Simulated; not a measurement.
# Pt(100) / 5 layers LiF / Pt(100): current against voltage, part 2 of 2

How does Pt(100) / 5 layers LiF / Pt(100) conduct as the bias rises, and where does the voltage fall?

unnamed code; plane-wave DFT, PBE+D3(BJ), PAW files; relaxation of a short slab with its lowest layers held; PAW set soft_1 (the session's first sound run).

So far. Step 2 (Relaxation of a short slab): The largest force component on a free atom ends at 0.023 eV/Å, under the tolerance of 0.03, after 5 steps.

**3. Under bias**

Bulk layers are now laid under and over the relaxed middle, so that the leads repeat exactly. The density is solved on a 7×7 mesh with one point along the slab's normal, since vacuum closes the cell; the transmission takes a finer 20×20 mesh, because tunnelling weighs small parts of the zone. The current is taken at 300 K, and the energy step of 0.036 eV resolves that Fermi function; the density is filled with the wider smearing of 0.1 eV, which the coarser mesh needs. The outer part of each lead acts as a reservoir.

This step: plane-wave DFT, PBE, PAW files; density and current solved under bias between two reservoirs (Landauer), middle relaxed in a short slab, bulk layers laid on; PAW set soft_1.

System of this step: Pt(100) / 5 layers LiF / Pt(100). The cell holds 35 atoms: 25 Pt, 5 F and 5 Li. Its edges and angles: a = 2.773 Å, b = 2.773 Å, c = 72.686 Å, α = 90.0°, β = 90.0°, γ = 90.0°. It derives from LiF and Pt. Regions: left lead, 13 atoms (13 Pt); barrier, 10 atoms (5 F and 5 Li); right lead, 12 atoms (12 Pt). Vacuum lies along c.

Input file input.yaml:

```yaml
crystal:
  lattice:
    - [2.7731313745, 0.0, 0.0]
    - [0.0, 2.7731313745, 0.0]
    - [0.0, 0.0, 72.6855758053]
  atoms:
    - { symbol: Pt, position: [0.0, 0.0, 0.0963052149] }
    - { symbol: Pt, position: [0.5, 0.5, 0.1232830572] }
    - { symbol: Pt, position: [0.0, 0.0, 0.1502608995] }
    - { symbol: Pt, position: [0.5, 0.5, 0.1772387418] }
    - { symbol: Pt, position: [0.0, 0.0, 0.204216584] }
    - { symbol: Pt, position: [0.5, 0.5, 0.2311944263] }
    - { symbol: Pt, position: [0.0, 0.0, 0.2581722686] }
    - { symbol: Pt, position: [0.5, 0.5, 0.2851501109] }
    - { symbol: Pt, position: [0.0, 0.0, 0.3121279532] }
    - { symbol: Pt, position: [0.5, 0.5, 0.3391057954] }
    - { symbol: Pt, position: [0.0, 0.0, 0.3660836377] }
    - { symbol: Pt, position: [0.5, 0.5, 0.3930129659] }
    - { symbol: Pt, position: [0.0, 0.0, 0.4199154894] }
    - { symbol: F, position: [0.0, 0.0, 0.4577708908] }
    - { symbol: Li, position: [0.5, 0.5, 0.4574895827] }
    - { symbol: F, position: [0.5, 0.5, 0.4856326552] }
    - { symbol: Li, position: [0.0, 0.0, 0.4856498954] }
    - { symbol: F, position: [0.0, 0.0, 0.5135756566] }
    - { symbol: Li, position: [0.5, 0.5, 0.5135537004] }
    - { symbol: F, position: [0.5, 0.5, 0.5415216146] }
    - { symbol: Li, position: [0.0, 0.0, 0.5414114476] }
    - { symbol: F, position: [0.0, 0.0, 0.5693482135] }
    - { symbol: Li, position: [0.5, 0.5, 0.569639602] }
    - { symbol: Pt, position: [0.0, 0.0, 0.6069930634] }
    - { symbol: Pt, position: [0.5, 0.5, 0.6339163623] }
    - { symbol: Pt, position: [0.0, 0.0, 0.6608942046] }
    - { symbol: Pt, position: [0.5, 0.5, 0.6878720468] }
    - { symbol: Pt, position: [0.0, 0.0, 0.7148498891] }
    - { symbol: Pt, position: [0.5, 0.5, 0.7418277314] }
    - { symbol: Pt, position: [0.0, 0.0, 0.7688055737] }
    - { symbol: Pt, position: [0.5, 0.5, 0.795783416] }
    - { symbol: Pt, position: [0.0, 0.0, 0.8227612582] }
    - { symbol: Pt, position: [0.5, 0.5, 0.8497391005] }
    - { symbol: Pt, position: [0.0, 0.0, 0.8767169428] }
    - { symbol: Pt, position: [0.5, 0.5, 0.9036947851] }
kpoints:
  mp_grid: { grid: [7, 7, 1] }
hamiltonian:
  xc: pbe
  pseudopotentials: { kind: paw, paw: { folder: soft_1 } }
scf:
  occupations: { method: fermi_dirac, width: 0.1 }
  max_iter: 80
output:
  current_voltage:
    leads: [[4, 6], [29, 31]]
    bias: [0.25, 0.5, 1.0]
    kmesh: [20, 20]
    de: 0.036
    electrode_ends: [12, 23]
  write_potential: true
  write_density: true
  volumetric_format: npy
  elf: true
```

On the command line:

```console
$ dft run input.yaml --threads 4 --pin off --max-ram 15360MiB --backend cpu --events-out ev --progress --plain --runs-dir out
```

Numbers of over 12 decimals in the logs are rounded to 6 here.

What it wrote:

```text
[...]
Crystal: 35 atoms, lattice volume = 558.971 Å³
Basis set: ecut = 420 eV, 11119 PW (Γ)
Bands: 300, of which v1, the nominal top of the filled ones, is band 250 counted from 1 (249 counted from 0)
Symmetry: 8 space group operations
[...]
k-points: 10 of 49
[...]
SCF iter   1: F=—  HF=-318209.286014 eV  |F-HF|=—  |Δ(HF+E_count)|=         —  Δρ=9.02e-2  dr2=3.03e2  ethr=3.10e-3  ⟨swp⟩=6.2  Hψ=11162  notcnv=0  defer=113
[...]
SCF iter  14: F=-318195.039347 eV  HF=-318195.039347 eV  |F-HF|=7.24e-8  |Δ(HF+E_count)|=  6.40e-10  Δρ=2.14e-6  dr2=7.77e-8  ethr=2.00e-11  ⟨swp⟩=14.5  Hψ=13314  notcnv=0
SCF 1 converged in 14 iterations: F = -318195.039347 eV  dr2 = 7.77e-8
[...]
bias +0 V, iteration  1: dr2 2.68e-1 eV, mean Fermi level 15.3996 eV
bias +0 V, iteration  2: dr2 8.16e-3 eV, mean Fermi level 15.3974 eV
bias +0 V, iteration  3: dr2 4.55e-3 eV, mean Fermi level 15.4002 eV
bias +0 V, iteration  4: dr2 3.69e-4 eV, mean Fermi level 15.4007 eV
bias +0 V, iteration  5: dr2 9.12e-5 eV, mean Fermi level 15.4016 eV
bias +0 V, iteration  6: dr2 1.59e-5 eV, mean Fermi level 15.4011 eV
bias +0 V, iteration  7: dr2 4.84e-6 eV, mean Fermi level 15.4013 eV
bias +0 V, iteration  8: dr2 5.19e-7 eV, mean Fermi level 15.4011 eV
bias +0 V, iteration  9: dr2 1.10e-7 eV, mean Fermi level 15.4011 eV
bias +0 V, iteration 10: dr2 3.64e-8 eV, mean Fermi level 15.4011 eV
bias +0.25 V, iteration  1: dr2 8.41e2 eV, mean Fermi level 15.4023 eV
bias +0.25 V, iteration  2: dr2 1.66e2 eV, mean Fermi level 15.4004 eV
bias +0.25 V, iteration  3: dr2 8.08e-3 eV, mean Fermi level 15.3965 eV
bias +0.25 V, iteration  4: dr2 1.37e-3 eV, mean Fermi level 15.3979 eV
bias +0.25 V, iteration  5: dr2 1.49e-4 eV, mean Fermi level 15.3976 eV
bias +0.25 V, iteration  6: dr2 7.06e-5 eV, mean Fermi level 15.3977 eV
bias +0.25 V, iteration  7: dr2 1.66e-5 eV, mean Fermi level 15.3977 eV
bias +0.25 V, iteration  8: dr2 5.03e-7 eV, mean Fermi level 15.3977 eV
bias +0.25 V, iteration  9: dr2 1.21e-7 eV, mean Fermi level 15.3977 eV
bias +0.25 V, iteration 10: dr2 3.20e-8 eV, mean Fermi level 15.3977 eV
bias +0.5 V, iteration  1: dr2 3.94e-5 eV, mean Fermi level 15.3938 eV
bias +0.5 V, iteration  2: dr2 6.22e-5 eV, mean Fermi level 15.3947 eV
bias +0.5 V, iteration  3: dr2 6.33e-7 eV, mean Fermi level 15.3942 eV
bias +0.5 V, iteration  4: dr2 7.14e-6 eV, mean Fermi level 15.3944 eV
bias +0.5 V, iteration  5: dr2 4.60e-7 eV, mean Fermi level 15.3942 eV
bias +0.5 V, iteration  6: dr2 9.36e-7 eV, mean Fermi level 15.3943 eV
bias +0.5 V, iteration  7: dr2 9.40e-8 eV, mean Fermi level 15.3942 eV
bias +1 V, iteration  1: dr2 2.08e-4 eV, mean Fermi level 15.3862 eV
bias +1 V, iteration  2: dr2 5.08e-4 eV, mean Fermi level 15.3887 eV
bias +1 V, iteration  3: dr2 2.30e-6 eV, mean Fermi level 15.3874 eV
bias +1 V, iteration  4: dr2 4.29e-5 eV, mean Fermi level 15.3878 eV
bias +1 V, iteration  5: dr2 6.78e-7 eV, mean Fermi level 15.3874 eV
bias +1 V, iteration  6: dr2 6.69e-6 eV, mean Fermi level 15.3876 eV
bias +1 V, iteration  7: dr2 1.67e-7 eV, mean Fermi level 15.3875 eV
bias +1 V, iteration  8: dr2 4.87e-7 eV, mean Fermi level 15.3875 eV
bias +1 V, iteration  9: dr2 1.70e-9 eV, mean Fermi level 15.3874 eV
transmission: 357 of 3564 steps passed
transmission: 716 of 3564 steps passed
[...]
transmission: 3630 of 3630 steps passed
WARN: The output density's exchange-correlation potential varies sharply where the density is thin. Do not read a vacuum level from v_tot or v_xc, or from such a field of the output density. On a cell that repeats whose density bears no net charge and no dipole along the vacuum's axis use v_es (v_loc + v_h of the components); under efield.dipole_correction with no amplitude use v_es + v_field, which holds any externa [...]
SCF converged after 14 iterations
Free energy (F): -318195.039347 eV
[...]
Internal energy: -318193.617171 eV  (E = F + TS)
E sigma→0 (E₀):  -318194.328259 eV
Entropy (-TS):   -1.422176 eV (-40.634 meV/atom)
Fermi energy:    15.393769 eV
[...]
--- Band table (eV; the first three rows and the last of 10) ---
  k-point 0: bands = [... 246 lower, 14.9333, 14.9333, 14.9555, 15.0119, 15.1333, 15.1434, 15.1764, 15.2731, ... 46 higher]
  k-point 1: bands = [... 246 lower, 14.6632, 14.6926, 14.7743, 14.8380, 14.9261, 14.9954, 15.0476, 15.1184, ... 46 higher]
  k-point 2: bands = [... 246 lower, 14.7364, 14.9027, 15.0222, 15.0567, 15.0966, 15.1334, 15.1790, 15.2804, ... 46 higher]
  k-point 9: bands = [... 246 lower, 15.9764, 15.9777, 16.0200, 16.0214, 16.3354, 16.3781, 17.1895, 17.3034, ... 46 higher]
--- Current–voltage curve ---
  leads      : [4, 6] from 7.00 to 30.52 and [29, 31] from 44.12 to 65.69 Å, reservoirs outside 21.97 and 51.96
  electrodes : end at 30.52 and 44.12 Å
  density    : 339 bands, filled at a thermal energy of 1.000e-1 eV; current at 300 K
  bias (V)   current (A)   every other point   every other energy   edges, levels   drop (V)   electrons moved   misfit (meV)   iterations
        +0      0.0000e0            0.0000e0             0.0000e0        0.0000e0     +0.000            0.00e0           56.1   10
     +0.25    7.3509e-12          8.1287e-12           7.3833e-12       1.3050e-9     +0.250           9.17e-4           56.0   10
      +0.5    1.4597e-11          1.5448e-11           1.4491e-11      1.8705e-11     +0.500           1.84e-3           55.9   7
        +1    2.6468e-11          2.2807e-11           2.6421e-11      5.6307e-11     +0.999           3.70e-3           55.6   9
  At 0 V the conductance is 7.4472e-11 S, 9.6839e8 S/m².
```

The job ended after 40 min (4 threads of Arm Neoverse V1, shared host; peak memory 4.8 GiB).

Numbers from this step:

- free energy: -318195.0393 eV
- energy at zero smearing: -318194.3283 eV
- Fermi energy: 15.39 eV
- conductance at 0 V: 9.68e8 S/m²
- conductance at 0 V per cell: 9.61e-7 G₀
- current at 0.25 V: 7.35e-12 A
- voltage drop at 0.25 V: 0.2498 V
- current at 0.5 V: 1.46e-11 A
- voltage drop at 0.5 V: 0.4996 V
- current at 1 V: 2.65e-11 A
- voltage drop at 1 V: 0.9991 V
- cell area: 7.690 Å²
- I/V at the lowest positive bias, per cell: 3.79e-7 G₀

Cell area 7.690 Å². The current through one cell, I by bias:

| bias (V) | current through one cell, I (pA) |
| --- | --- |
| 0.000 | 0 |
| 0.250 | 7.35 |
| 0.500 | 14.6 |
| 1.000 | 26.5 |

Curves for up to five of the biases; the window between the two Fermi levels is ±V/2. Transmission per spin, zone mean against energy, zero at the mean Fermi level; read off at these points:

| energy (eV) | 0 V | 0.25 V | 0.5 V | 1 V |
| --- | --- | --- | --- | --- |
| -0.792 | - | - | - | 8.3e-7 |
| -0.684 | - | - | - | 5.7e-7 |
| -0.576 | - | - | - | 5.5e-7 |
| -0.468 | - | - | 8.1e-7 | 1.1e-6 |
| -0.324 | - | 1.3e-6 | 7.8e-7 | 3.1e-7 |
| -0.216 | 2.0e-6 | 1.1e-6 | 5.2e-7 | 3.3e-7 |
| -0.180 | 2.3e-6 | 9.8e-7 | 6.7e-7 | 3.1e-7 |
| -0.108 | 1.5e-6 | 7.4e-7 | 4.6e-7 | 2.6e-7 |
| 0.000 | 9.1e-7 | 2.8e-7 | 3.9e-7 | 2.9e-7 |
| 0.108 | 2.4e-7 | 2.1e-7 | 2.6e-7 | 2.5e-7 |
| 0.216 | 2.1e-7 | 1.9e-7 | 1.7e-7 | 3.3e-7 |
| 0.324 | - | 1.6e-7 | 1.7e-7 | 3.4e-7 |
| 0.468 | - | - | 1.5e-7 | 2.0e-7 |
| 0.576 | - | - | - | 1.4e-7 |
| 0.684 | - | - | - | 1.3e-7 |
| 0.792 | - | - | - | 1.3e-7 |

Table of open channels of the leads at 0 V, zone mean by energy, zero at the Fermi level:

| energy (eV) | channels left | channels right |
| --- | --- | --- |
| -0.288 | 2.34 | 2.32 |
| -0.252 | 2.35 | 2.34 |
| -0.216 | 2.43 | 2.44 |
| -0.180 | 2.44 | 2.44 |
| -0.144 | 2.34 | 2.34 |
| -0.108 | 2.32 | 2.31 |
| -0.072 | 2.26 | 2.26 |
| -0.036 | 2.02 | 2.03 |
| 0.000 | 1.90 | 1.92 |
| 0.036 | 1.81 | 1.81 |
| 0.072 | 1.67 | 1.71 |
| 0.108 | 1.58 | 1.61 |
| 0.144 | 1.49 | 1.49 |
| 0.180 | 1.35 | 1.37 |
| 0.216 | 1.34 | 1.34 |
| 0.252 | 1.31 | 1.30 |
| 0.288 | 1.16 | 1.18 |

Hartree potential energy less that at 0 V, planar mean against z:

| z (Å) | 0.25 V (eV) | 0.5 V (eV) | 1 V (eV) |
| --- | --- | --- | --- |
| 2.5 | 0.0539 | 0.108 | 0.217 |
| 5.0 | 0.109 | 0.217 | 0.435 |
| 7.5 | 0.121 | 0.243 | 0.486 |
| 10.0 | 0.122 | 0.243 | 0.486 |
| 12.5 | 0.122 | 0.243 | 0.486 |
| 15.0 | 0.122 | 0.243 | 0.486 |
| 17.5 | 0.122 | 0.243 | 0.486 |
| 20.0 | 0.121 | 0.242 | 0.485 |
| 22.5 | 0.122 | 0.243 | 0.486 |
| 25.0 | 0.122 | 0.243 | 0.486 |
| 27.5 | 0.122 | 0.243 | 0.487 |
| 30.0 | 0.121 | 0.243 | 0.485 |
| 32.5 | 0.102 | 0.203 | 0.406 |
| 35.0 | 0.0500 | 0.0996 | 0.199 |
| 37.5 | -0.00703 | -0.0144 | -0.0294 |
| 40.0 | -0.0652 | -0.131 | -0.262 |
| 42.5 | -0.116 | -0.232 | -0.464 |
| 45.0 | -0.128 | -0.257 | -0.513 |
| 47.5 | -0.128 | -0.257 | -0.514 |
| 50.0 | -0.128 | -0.257 | -0.514 |
| 52.5 | -0.128 | -0.256 | -0.513 |
| 55.0 | -0.129 | -0.257 | -0.514 |
| 57.5 | -0.128 | -0.257 | -0.514 |
| 60.0 | -0.128 | -0.257 | -0.514 |
| 62.5 | -0.128 | -0.257 | -0.514 |
| 65.0 | -0.128 | -0.257 | -0.513 |
| 67.5 | -0.118 | -0.235 | -0.472 |
| 70.0 | -0.0640 | -0.127 | -0.255 |
| 72.5 | -0.00713 | -0.0135 | -0.0274 |

Valence density in the ca plane at fractional y = 0.000, with atoms of Pt and F and Li within 0.2 Å of it. It is the smooth field of the valence electrons, not physical close to the nuclei.

Values in units of 1e0 e/Å³, 5 rows by 16 columns, each cell a mean:
```
0.3 0.3 5.0 4.2 0.2 0.3 5.6 3.6 0.3 4.7 0.7 2.0 0.3 4.5 0.9 1.9
0.3 0.3 1.0 0.8 0.3 0.3 1.0 0.7 0.1 0.4 0.1 0.1 0.1 0.4 0.1 0.1
0.3 0.3 0.4 0.4 0.3 0.3 0.4 0.3 0.1 0.1 0.1 0.1 0.1 0.1 0.1 0.1
0.3 0.3 2.0 1.7 0.3 0.3 2.2 1.4 0.1 1.1 0.2 0.2 0.1 1.0 0.3 0.2
0.3 0.3 6.4 5.4 0.2 0.4 7.2 4.6 0.3 7.4 1.0 3.8 0.5 7.1 1.4 3.6
```
Columns run along c (16.0 Å, from fractional 0.33 to 0.55 of the cell), rows up along a (2.8 Å). Atoms in or near the plane, at fractional coordinates: Pt at (0.37, 0.00), Pt at (0.42, 0.00), F at (0.46, 0.00), Li at (0.49, 0.00), F at (0.51, 0.00), Li at (0.54, 0.00).

Electrostatic potential energy in the ca plane at fractional y = 0.000, with atoms of Pt and F and Li within 0.2 Å of it. With pseudopotentials it is smooth inside the atoms' cores, unlike the true potential.

Ten even steps from '0' (-52 eV) to '9' (19 eV), each cell a mean:
```
75589843599755799534899720016999996100279999
87899987899978999878999852248999998422589999
99999999999999999999999987789999999877899999
99999999999999999999999999999999999999999999
99999999999999999999999998899999999988999999
98899998999988999989999974468999998644799999
76689954699866899646999730027999997200389999
64479732489744798424899610006999995000179999
```
Columns run along c (16.0 Å, from fractional 0.48 to 0.70 of the cell; values clipped at the 3rd and 97th percentile), rows up along a (2.8 Å). Atoms in or near the plane, at fractional coordinates: Li at (0.49, 0.00), F at (0.51, 0.00), Li at (0.54, 0.00), F at (0.57, 0.00), Pt at (0.61, 0.00), Pt at (0.66, 0.00).

ELF in the ca plane at fractional y = 0.000, with atoms of Pt and F and Li within 0.2 Å of it. It is the smooth field of the valence electrons, not physical close to the nuclei.

Ten even steps from '0' (0.15 × 1e-1) to '9' (9.59 × 1e-1), each cell a mean:
```
21112355554211124555531167787217811687773068
22112245542211123455421147875100100478751001
22222223322222222233321014541000000134420000
22222222222222222223321000000000000000000000
22222222222222222223221002210000000012200000
22222234432222222344321036763000000367641000
21112355553211123555531168786104401687872035
21112456654211124565541277577229921775783189
```
Columns run along c (16.0 Å, from fractional 0.33 to 0.55 of the cell), rows up along a (2.8 Å). Atoms in or near the plane, at fractional coordinates: Pt at (0.37, 0.00), Pt at (0.42, 0.00), F at (0.46, 0.00), Li at (0.49, 0.00), F at (0.51, 0.00), Li at (0.54, 0.00).

The biased cycles converged, and the potential of a lead differs from one period to the next by at most 56 meV, more than the few hundredths of an eV wanted.

By hand: at 1 V the transmission averages 3.4e-7 per spin between −V/2 and V/2, so I ≈ G0 T V = 7.748×10⁻⁵ S × 3.4e-7 × 1 V = 2.6e-11 A, against 2.6e-11 A from the program's sum.

**4. Differences of the sweep**

This step: plane-wave DFT, PBE, PAW files; density and current solved under bias between two reservoirs (Landauer), differences of the sweep; PAW set soft_1.

Table of dI/dV by differences by bias:

| bias (V) | dI/dV by differences (G0 a cell) |
| --- | --- |
| 0.125 | 3.8e-7 |
| 0.375 | 3.7e-7 |
| 0.750 | 3.1e-7 |

**5. What came out**

```yaml
conductance_at_0_v: 9.7e8 S/m²
current_density_at_0p25_v: 95586900 A/m²
current_density_at_0p5_v: 1.90e8 A/m²
current_density_at_1_v: 3.44e8 A/m²
voltage_drop_at_1_v: 0.999 V
```

What this shows: The junction passes 3.4e8 A/m² at 1 V and has a conductance of 9.7e8 S/m² at 0 V. With 9.6e-7 G0 per surface cell the junction is in the tunnelling regime. 99.9 % of the bias falls between the cuts in the two leads at 1 V, the rest at the reservoirs. I/V changes by a factor of 0.90 from 0.25 to 1 V: the curve is close to linear between these voltages. The conductance at 0 V is 2.5 times I/V at 0.25 V: the 0 V transmission averaged over ±0.125 eV is 8.8e-7; the step from there to 3.8e-7 is the change of the transmission under bias. The leads' potential fails to repeat by up to 56 meV, more than the few hundredths of an eV wanted. The program's estimate of what unresolved edges and levels may hide is 178 times the current at worst; it passes a fifth at 0.25, 0.5 and 1 V, so those currents, and ratios taken from them, are uncertain by as much. On every other k-point the current differs by up to 14 % (at 1 V), so the mesh isn't converged. A semilocal functional makes the barrier's gap too small, which is expected to leave the current too high. Spin-orbit coupling is left out, which matters for Pt. The LiF is strained by -2.6 % in plane.

[Logs are printed without paths, hosts, clocks, repeated set-up lines and the standing remarks that a program may print on its own settings, such as how far it seeks lower states.]

[Hosts, paths, dates, database ids (printed as entryN), source tags and the programs' standing remarks are cut or masked in the printed files.]
